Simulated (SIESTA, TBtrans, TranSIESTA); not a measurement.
# Green-function transport: two V(100) faces with their outer planes 4.3 Å apart

Aim: the current through two V(100) faces with their outer planes 4.3 Å apart as the bias grows, with the potential solved under bias. The current runs along the third cell vector; the first and last atoms are layers of the leads.

Main program and level: SIESTA 5.4.2, TranSIESTA 5.4.2 and TBtrans 5.4.2; LDA, numerical atomic orbitals (DZP), PseudoDojo norm-conserving files converted to PSML; Green functions with half-infinite leads, in the first sound run; inputs show where later runs differ.

### Step 1. Set-up

The cell holds 16 atoms: 16 V. Cell: a = 2.990 Å, b = 2.990 Å, c = 26.725 Å, α = 90.0°, β = 90.0°, γ = 90.0°. Regions: left electrode layer, 6 atoms (6 V); scattering region, 4 atoms (4 V); right electrode layer, 6 atoms (6 V). The structure's axis is c.

Structure file:

```cif
data_structure
_symmetry_space_group_name_H-M 'P 1'
_symmetry_Int_Tables_number 1
_cell_length_a 2.9900
_cell_length_b 2.9900
_cell_length_c 26.7250
_cell_angle_alpha 90.000
_cell_angle_beta 90.000
_cell_angle_gamma 90.000
_cell_volume 238.92
loop_
_atom_site_label
_atom_site_type_symbol
_atom_site_fract_x
_atom_site_fract_y
_atom_site_fract_z
_atom_site_occupancy
V1 V 0.00000 0.00000 0.02797 1
V2 V 0.50000 0.50000 0.08391 1
V3 V 0.00000 0.00000 0.13985 1
V4 V 0.50000 0.50000 0.19579 1
V5 V 0.00000 0.00000 0.25173 1
V6 V 0.50000 0.50000 0.30767 1
V7 V 0.00000 0.00000 0.36361 1
V8 V 0.50000 0.50000 0.41955 1
V9 V 0.00000 0.00000 0.58045 1
V10 V 0.50000 0.50000 0.63639 1
V11 V 0.00000 0.00000 0.69233 1
V12 V 0.50000 0.50000 0.74827 1
V13 V 0.00000 0.00000 0.80421 1
V14 V 0.50000 0.50000 0.86015 1
V15 V 0.00000 0.00000 0.91609 1
V16 V 0.50000 0.50000 0.97203 1
```

### Step 2. Bulk run of the lead

The half-infinite leads enter through self-energies, which come from the Hamiltonian of one bulk principal layer. This run also gives the lead's Fermi level, to which the junction is matched.

ELEC.fdf reads:

```
SystemLabel ELEC
NumberOfAtoms 6
NumberOfSpecies 1
%block ChemicalSpeciesLabel
  1 23 V
%endblock ChemicalSpeciesLabel
LatticeConstant 1.0 Ang
%block LatticeVectors
  2.990000 0.000000 0.000000
  0.000000 2.990000 0.000000
  0.000000 0.000000 8.970000
%endblock LatticeVectors
AtomicCoordinatesFormat Ang
%block AtomicCoordinatesAndAtomicSpecies
  0.000000 0.000000 0.747500 1
  1.495000 1.495000 2.242500 1
  0.000000 0.000000 3.737500 1
  1.495000 1.495000 5.232500 1
  0.000000 0.000000 6.727500 1
  1.495000 1.495000 8.222500 1
%endblock AtomicCoordinatesAndAtomicSpecies
XC.Functional LDA
XC.Authors PW92
PAO.BasisSize DZP
PAO.EnergyShift 0.01 Ry
PAO.SplitNorm 0.15
Mesh.Cutoff 300 Ry
ElectronicTemperature 300 K
Spin non-polarized
MaxSCFIterations 200
SCF.MustConverge true
SCF.DM.Tolerance 0.0001
SCF.H.Tolerance 0.001 eV
SCF.Mixer.Method Pulay
SCF.Mixer.Weight 0.05
SCF.Mixer.History 10
WriteMullikenPop 1
%block kgrid.MonkhorstPack
  10 0 0 0.0
  0 10 0 0.0
  0 0 12 0.0
%endblock kgrid.MonkhorstPack
Diag.ParallelOverK true
TS.HS.Save true
TS.DE.Save true
```

Run with:

```bash
$ OMP_NUM_THREADS=1 mpirun -n 4 siesta ELEC.fdf > main.lead.out
```

Output:

```text
[set-up: chosen lines alone; mixer, timer, moment and ruler lines and repeats of a warning are left out throughout]
                           *  WELCOME TO SIESTA  *
reinit: Reading from file ELEC.fdf
reinit: System Label: ELEC
Semicore shell(s) with  8 electrons included in the valence for V
%block PAO.Basis                 # Define Basis set
# WARNING: This information might be incomplete!
V                     5                    # Species label, number of l-shells
 n=3   0   1                         # n, l, Nzeta
   2.716
   1.000
 n=4   0   2                         # n, l, Nzeta
   7.297      5.430
   1.000      1.000
 n=3   1   1                         # n, l, Nzeta
   3.027
   1.000
 n=4   1   1                         # n, l, Nzeta
   7.297
   1.000
 n=3   2   2                         # n, l, Nzeta
   4.820      3.141
   1.000      1.000
%endblock PAO.Basis
siesta: System type = bulk
initatomlists: Number of atoms, orbitals, and projectors:      6   114   108
redata: Spin configuration                          = none
redata: Mesh Cutoff                                 =   300.0000 Ry
redata: Max. number of SCF Iter                     =      200
Total number of electrons:    78.000000
siesta: k-grid: Number of k-points = 660
Attempting to read DM from file... Failed...
InitMesh: MESH = 32 x 32 x 96 = 98304
InitMesh: Mesh cutoff (required, used) =   300.000   316.563 Ry
[...]
iscf     Eharris(eV)        E_KS(eV)     FreeEng(eV)     dDmax    Ef(eV) dHmax(eV)
   scf:    1   -11955.103211   -12028.582337   -12028.601078  1.336173 -5.489531  7.473953
   scf:    2   -12032.793825   -12030.726506   -12030.745382  0.025486 -5.646067  6.604077
   scf:    3   -12041.135433   -12038.396369   -12038.423708  0.181682 -6.876364  0.217256
   scf:    4   -12038.405167   -12038.407930   -12038.435093  0.009901 -6.810033  0.138625
   scf:    5   -12038.413224   -12038.410776   -12038.437822  0.012639 -6.827496  0.048410
   scf:    6   -12038.411260   -12038.411047   -12038.438094  0.002150 -6.832832  0.020577
   scf:    7   -12038.411102   -12038.411088   -12038.438158  0.000385 -6.837098  0.003885
   scf:    8   -12038.411084   -12038.411086   -12038.438160  0.000062 -6.837741  0.001146
mix: Pulay -- inversion failed, > SVD [rank/size] 3 / 7
   scf:    9   -12038.411085   -12038.411085   -12038.438160  0.000042 -6.837937  0.000247
SCF Convergence by DM+H criterion
max |DM_out - DM_in|         :     0.0000417158
max |H_out - H_in|      (eV) :     0.0002467321
SCF cycle converged after 9 iterations
[...]
siesta: E_KS(eV) =           -12038.4111
[...]
Max    0.000000    constrained
[...]
siesta: Final energy (eV):
siesta:  Band Struct. =   -2671.670765
siesta:       Kinetic =    4985.474524
siesta:       Hartree =    2336.295010
siesta:         Edftu =       0.000000
siesta:       Eso     =       0.000000
siesta:    Ext. field =       0.000000
siesta:         Exch. =   -1686.896645
siesta:         Corr. =    -163.982452
siesta:     Bulk bias =       0.000000
siesta:   Exch.-corr. =   -1850.879097
siesta:  Ion-electron =  -10449.128620
siesta:       Ion-ion =   -7060.172903
siesta:       Ekinion =       0.000000
siesta: D3 dispersion =       0.000000
siesta:         Total =  -12038.411085
siesta:         Fermi =      -6.837937
[...]
WARNING: BASIS_ENTHALPY and BASIS_HARRIS_ENTHALPY files are deprecated. They will be removed in future releases.
[...]
Mulliken Atomic Populations:
Atom #   charge [q] valence [e]  Species
     1     0.000000   13.000000  V
     2     0.000000   13.000000  V
     3     0.000000   13.000000  V
     4    -0.000000   13.000000  V
     5    -0.000000   13.000000  V
     6    -0.000000   13.000000  V
--------------------
 Total     0.000000
[...]
Job completed
Job completed
```

Run time: 25 s. Hardware: 4 MPI ranks of Arm Neoverse V1, shared host; peak memory 0.72 GiB.

Numbers from this step:

```yaml
free_energy: -12038.4382 eV
fermi_energy: -6.838 eV
orbitals: 114
largest_coupling_past_the_next_principal_layer: 0 eV
```

SIESTA lists orbital radii in bohr. The longest on the lead's atoms, 7.30 bohr, is 3.86 Å, so two such orbitals overlap up to 7.72 Å; the nearest atoms of layers two apart are 10.68 Å apart. The projectors of the pseudopotentials let the Hamiltonian reach a little farther than the overlap.

The open system couples each principal layer to its neighbours alone. The stored Hamiltonian has no element past the next layer.

### Step 3. The junction at zero bias

This step: LDA, numerical atomic orbitals (DZP), PseudoDojo norm-conserving files converted to PSML; open system by non-equilibrium Green functions (TranSIESTA 5.4.2).

The scattering region is made self-consistent with the leads attached; the density comes from a contour in the complex plane, and the charge is free to flow in or out.

DEV.fdf reads:

```
SystemLabel DEV
NumberOfAtoms 16
NumberOfSpecies 1
%block ChemicalSpeciesLabel
  1 23 V
%endblock ChemicalSpeciesLabel
LatticeConstant 1.0 Ang
%block LatticeVectors
  2.990000 0.000000 0.000000
  0.000000 2.990000 0.000000
  0.000000 0.000000 26.725000
%endblock LatticeVectors
AtomicCoordinatesFormat Ang
%block AtomicCoordinatesAndAtomicSpecies
  0.000000 0.000000 0.747500 1
  1.495000 1.495000 2.242500 1
  0.000000 0.000000 3.737500 1
  1.495000 1.495000 5.232500 1
  0.000000 0.000000 6.727500 1
  1.495000 1.495000 8.222500 1
  0.000000 0.000000 9.717500 1
  1.495000 1.495000 11.212500 1
  0.000000 0.000000 15.512500 1
  1.495000 1.495000 17.007500 1
  0.000000 0.000000 18.502500 1
  1.495000 1.495000 19.997500 1
  0.000000 0.000000 21.492500 1
  1.495000 1.495000 22.987500 1
  0.000000 0.000000 24.482500 1
  1.495000 1.495000 25.977500 1
%endblock AtomicCoordinatesAndAtomicSpecies
XC.Functional LDA
XC.Authors PW92
PAO.BasisSize DZP
PAO.EnergyShift 0.01 Ry
PAO.SplitNorm 0.15
Mesh.Cutoff 300 Ry
ElectronicTemperature 300 K
Spin non-polarized
MaxSCFIterations 200
SCF.MustConverge true
SCF.DM.Tolerance 0.002
SCF.H.Tolerance 0.03 eV
TS.SCF.DM.Tolerance 0.0001
TS.SCF.H.Tolerance 2.205e-04 Ry
SCF.Mixer.Method Pulay
SCF.Mixer.Weight 0.05
SCF.Mixer.History 10
WriteMullikenPop 1
%block kgrid.MonkhorstPack
  10 0 0 0.0
  0 10 0 0.0
  0 0 2 0.0
%endblock kgrid.MonkhorstPack
%block TS.Elecs
  Left
  Right
%endblock TS.Elecs
%block TS.Elec.Left
  HS ELEC.TSHS
  DM-init bulk
  chemical-potential Left
  semi-inf-direction -A3
  electrode-position 1
  bulk true
  Eta 0.0001 eV
  Out-of-core true
  tbt.Out-of-core false
%endblock TS.Elec.Left
%block TS.Elec.Right
  HS ELEC.TSHS
  DM-init bulk
  chemical-potential Right
  semi-inf-direction +A3
  electrode-position end -1
  bulk true
  Eta 0.0001 eV
  Out-of-core true
  tbt.Out-of-core false
%endblock TS.Elec.Right
%block TS.ChemPots
  Left
  Right
%endblock TS.ChemPots
%block TS.ChemPot.Left
  mu V/2
  contour.eq
    begin
      C-Left
      T-Left
    end
%endblock TS.ChemPot.Left
%block TS.Contour.C-Left
  part circle
  from -90.0 eV + V/2 to -10 kT + V/2
  points 40
  method g-legendre
%endblock TS.Contour.C-Left
%block TS.Contour.T-Left
  part tail
  from prev to inf
  points 10
  method g-fermi
%endblock TS.Contour.T-Left
%block TS.ChemPot.Right
  mu -V/2
  contour.eq
    begin
      C-Right
      T-Right
    end
%endblock TS.ChemPot.Right
%block TS.Contour.C-Right
  part circle
  from -90.0 eV - V/2 to -10 kT - V/2
  points 40
  method g-legendre
%endblock TS.Contour.C-Right
%block TS.Contour.T-Right
  part tail
  from prev to inf
  points 10
  method g-fermi
%endblock TS.Contour.T-Right
TS.Elecs.Neglect.Principal true
TS.Contours.Eq.Pole 2.5 eV
%block TS.Contours.nEq
  neq
%endblock TS.Contours.nEq
%block TS.Contour.nEq.neq
  part line
  from -|V|/2 - 5 kT to |V|/2 + 5 kT
  delta 0.02 eV
  method mid-rule
%endblock TS.Contour.nEq.neq
Diag.ParallelOverK true
SaveElectrostaticPotential true
DM.UseSaveDM true
SolutionMethod transiesta
TS.Voltage 0 eV
TS.SCF.dQ.Converge false
TS.Contours.nEq.Eta 0.005 eV
```

Run with:

```bash
$ OMP_NUM_THREADS=1 mpirun -n 4 siesta DEV.fdf > main.scf0.out
```

Output:

```text
[set-up: chosen lines alone; mixer, timer, moment and ruler lines and repeats of a warning are left out throughout]
                           *  WELCOME TO SIESTA  *
reinit: Reading from file DEV.fdf
reinit: System Label: DEV
Semicore shell(s) with  8 electrons included in the valence for V
# WARNING: This information might be incomplete!
siesta: System type = bulk
initatomlists: Number of atoms, orbitals, and projectors:     16   304   288
redata: Spin configuration                          = none
redata: Mesh Cutoff                                 =   300.0000 Ry
redata: Max. number of SCF Iter                     =      200
Total number of electrons:   208.000000
siesta: k-grid: Number of k-points = 116
Electrode: Left has very few k-points in the semi-infinite direction, at least 20 is recommended.
ts: Voltage                                         =    0.0000 Volts
ts: Electronic temperature                          =  300.000000 K
ts: Solution method                                 =    BTD
ts:           >> Electrodes <<
ts: >> Left
ts:   Semi-infinite direction for electrode         = negative wrt. E3
ts:   Chemical shift                                =    0.000000 eV
ts:   Electronic temperature                        =  300.000000 K
ts:   Bulk H, S in electrode region                 =    T
ts: >> Right
ts:   Semi-infinite direction for electrode         = positive wrt. E3
ts:   Chemical shift                                =    0.000000 eV
ts:   Electronic temperature                        =  300.000000 K
ts:   Bulk H, S in electrode region                 =    T
ts:            >> Residual contour <<
ts:    Number of poles                              =   16
ts:          >> Equilibrium contour <<
 Left principal cell is perfect!
 Right principal cell is perfect!
Attempting to read DM, EDM from TSDE file... Failed...
Attempting to read DM from file... Failed...
transiesta: Initialization run using siesta
InitMesh: MESH = 32 x 32 x 288 = 294912
InitMesh: Mesh cutoff (required, used) =   300.000   316.563 Ry
[...]
iscf     Eharris(eV)        E_KS(eV)     FreeEng(eV)     dDmax    Ef(eV) dHmax(eV)
   scf:    1   -31069.445369   -31800.216540   -31800.255126  1.304890 -5.274117226.668566
   scf:    2    53020.034476    -5333.286989    -5333.329908  2.054802 -9.558510**********
   scf:    3   -36004.704496   -31700.315505   -31700.386904  2.012379 -5.539656201.157380
   scf:    4   -31762.918664   -32039.384532   -32039.421163  0.709871 -5.615233 93.905069
   scf:    5   -32098.246948   -32082.871079   -32082.907112  0.101723 -5.828555 22.159730
   scf:    6   -32083.308698   -32085.878046   -32085.917083  0.063704 -6.061907 13.192230
   scf:    7   -32091.178293   -32096.051111   -32096.112764  0.155003 -6.837195  9.196636
   scf:    8   -32073.701582   -32092.679764   -32092.747926  0.103054 -6.988955 22.756194
   scf:    9   -32099.931752   -32098.295371   -32098.359858  0.059012 -6.998253  5.851850
   scf:   10   -32098.746656   -32098.733767   -32098.797501  0.015929 -7.002134  3.594817
   scf:   11   -32090.089465   -32096.051115   -32096.115632  0.040366 -7.028935 22.840797
   scf:   12   -32099.641362   -32098.239708   -32098.303404  0.023124 -7.019458 10.633912
   scf:   13   -32098.973301   -32098.669245   -32098.732729  0.008784 -7.016047  5.668412
   scf:   14   -32098.883359   -32098.860715   -32098.923814  0.010982 -7.014176  0.214403
   scf:   15   -32098.864084   -32098.863257   -32098.926290  0.002898 -7.017373  0.230281
   scf:   16   -32098.864239   -32098.863892   -32098.926924  0.000825 -7.017529  0.112016
   scf:   17   -32098.865620   -32098.864802   -32098.927808  0.001307 -7.019152  0.073666
   scf:   18   -32098.867597   -32098.866470   -32098.929386  0.004608 -7.022716  0.152647
   scf:   19   -32098.866568   -32098.866679   -32098.929566  0.001156 -7.023086  0.103436
   scf:   20   -32098.866795   -32098.866752   -32098.929621  0.000298 -7.022907  0.121006
   scf:   21   -32098.866757   -32098.866772   -32098.929628  0.000221 -7.022967  0.148011
   scf:   22   -32098.866869   -32098.866821   -32098.929666  0.000261 -7.023229  0.139101
   scf:   23   -32098.866936   -32098.866885   -32098.929720  0.000470 -7.024353  0.111994
   scf:   24   -32098.867051   -32098.866979   -32098.929799  0.000678 -7.026228  0.050281
[... further lines left out ...]
ts-q:    50.692    76.720     1.309    76.720     1.309  0.285E-01
ts-scf:   17   -42136.260011   -42135.415033   -42135.415033  0.005661 -7.026849  0.859221
ts-q:    50.664    76.720     1.303    76.720     1.304 -0.935E-02
ts-scf:   18   -42134.214786   -42134.833243   -42134.833243  0.006754 -7.026849  0.204474
ts-q:    50.679    76.720     1.309    76.720     1.309  0.163E-01
ts-scf:   19   -42135.797970   -42135.312340   -42135.312340  0.002504 -7.026849  0.481666
ts-q:    50.668    76.720     1.305    76.720     1.305 -0.194E-02
ts-scf:   20   -42134.656583   -42134.991272   -42134.991272  0.002195 -7.026849  0.008820
ts-q:    50.668    76.720     1.305    76.720     1.305 -0.142E-02
ts-scf:   21   -42135.029448   -42135.010191   -42135.010191  0.000315 -7.026849  0.006709
ts-q:    50.668    76.720     1.305    76.720     1.305 -0.163E-02
ts-scf:   22   -42135.011299   -42135.010814   -42135.010814  0.000127 -7.026849  0.002872
ts-q:    50.668    76.720     1.305    76.720     1.305 -0.133E-02
ts-scf:   23   -42135.028197   -42135.019410   -42135.019410  0.000169 -7.026849  0.006398
ts-q:    50.668    76.720     1.305    76.720     1.305 -0.147E-02
ts-scf:   24   -42135.009861   -42135.014681   -42135.014681  0.000165 -7.026849  0.002121
ts-q:    50.668    76.720     1.305    76.720     1.305 -0.148E-02
ts-scf:   25   -42135.003182   -42135.008934   -42135.008934  0.000225 -7.026849  0.003350
ts-q:    50.668    76.720     1.305    76.720     1.305 -0.151E-02
ts-scf:   26   -42135.011404   -42135.010180   -42135.010180  0.000147 -7.026849  0.002322
ts-q:    50.668    76.720     1.305    76.720     1.305 -0.157E-02
ts-scf:   27   -42135.005664   -42135.007941   -42135.007941  0.000183 -7.026849  0.001760
ts-q:    50.669    76.720     1.305    76.720     1.305 -0.149E-02
ts-scf:   28   -42135.016570   -42135.012230   -42135.012230  0.000076 -7.026849  0.001152
SCF Convergence by DM+H criterion
max |DM_out - DM_in|         :     0.0000757040
max |H_out - H_in|      (eV) :     0.0011523539
     Q(TS) - Q(dev)          :    -0.0014904973
SCF cycle converged after 28 iterations
[...]
siesta: E_KS(eV) =           -32099.7793
[...]
Max    1.459686    constrained
[...]
Max    1.459686    constrained
[...]
transiesta: Charge distribution, target =    208.00000
Total charge                  [Q]  :    207.99851
Device                        [D]  :     50.66851
Left                          [E1] :    76.71966
Left                 / device [C1] :     1.30517
Right                         [E2] :    76.71966
Right                / device [C2] :     1.30518
Other                         [O]  :      1.28034
Excess charge                [dQ]  : -1.49050E-03
[...]
siesta: Final energy (eV):
siesta:  Band Struct. =   -7179.486814
siesta:       Kinetic =   13289.002647
siesta:       Hartree =   16859.952225
siesta:         Edftu =       0.000000
siesta:       Eso     =       0.000000
siesta:    Ext. field =       0.000000
siesta:         Exch. =   -4492.672291
siesta:         Corr. =    -436.769436
siesta:     Bulk bias =       0.000000
siesta:   Exch.-corr. =   -4929.441727
siesta:  Ion-electron =  -49181.528337
siesta:       Ion-ion =   -8137.764134
siesta:       Ekinion =       0.000000
siesta: D3 dispersion =       0.000000
siesta:         Total =  -32099.779325
ts:         E-dN  =       0.000000
ts:     Band Stru =   -1823.573299
ts:       Kinetic =    3332.125086
ts:      Ion-elec =  -49259.883680
ts:         Total =  -42135.012230
siesta:         Fermi =      -7.026849
siesta: Atomic forces (eV/Ang):
siesta:      1   -0.000000   -0.000000   -0.003799
siesta:      2    0.000000    0.000000   -0.006640
siesta:      3   -0.000000    0.000000   -0.012679
siesta:      4   -0.000000    0.000000   -0.058658
siesta:      5   -0.000000   -0.000000   -0.022280
siesta:      6    0.000000   -0.000001    0.747224
siesta:      7    0.000000    0.000000    0.286049
siesta:      8   -0.000000    0.000000   -1.459686
siesta:      9   -0.000000    0.000000    1.459621
siesta:     10    0.000000    0.000000   -0.286043
siesta:     11    0.000000   -0.000001   -0.747243
siesta:     12   -0.000000   -0.000000    0.022255
siesta:     13   -0.000000    0.000000    0.058679
siesta:     14   -0.000000    0.000000    0.012707
siesta:     15   -0.000000    0.000000    0.006668
siesta:     16    0.000000    0.000000    0.003827
siesta: ----------------------------------------
siesta:    Tot   -0.000000    0.000000    0.000000
[...]
WARNING: BASIS_ENTHALPY and BASIS_HARRIS_ENTHALPY files are deprecated. They will be removed in future releases.
[...]
Mulliken Atomic Populations:
Atom #   charge [q] valence [e]  Species
     1     0.000000   13.000000  V
     2     0.000000   13.000000  V
     3     0.000008   12.999992  V
     4     0.000426   12.999574  V
     5    -0.001529   13.001529  V
     6    -0.011318   13.011318  V
     7    -0.151836   13.151836  V
     8     0.164996   12.835004  V
     9     0.164999   12.835001  V
    10    -0.151840   13.151840  V
    11    -0.011320   13.011320  V
    12    -0.001531   13.001531  V
    13     0.000426   12.999574  V
    14     0.000008   12.999992  V
    15    -0.000000   13.000000  V
    16    -0.000000   13.000000  V
--------------------
 Total     0.001490
[...]
Job completed
Job completed
```

Wall time 6.2 min (4 MPI ranks); peak memory 0.94 GiB.

This step gave:

```yaml
orbitals: 304
excess_charge_of_the_open_region: -0.00149 e
```

The open region is not held to a fixed charge; it ends 0.0015 electron under neutrality, which is small.

(Continued in part 2 of 2.)

[Logs are printed without paths, hosts, clocks, repeated set-up lines and the standing remarks that a program may print on its own settings, such as how far it seeks lower states.]

[Hosts, paths, dates, database ids (printed as entryN), source tags and the programs' standing remarks are cut or masked in the printed files.]

[The hand estimate by Mott's formula is printed only where it lies within 25 % of the full integral.]
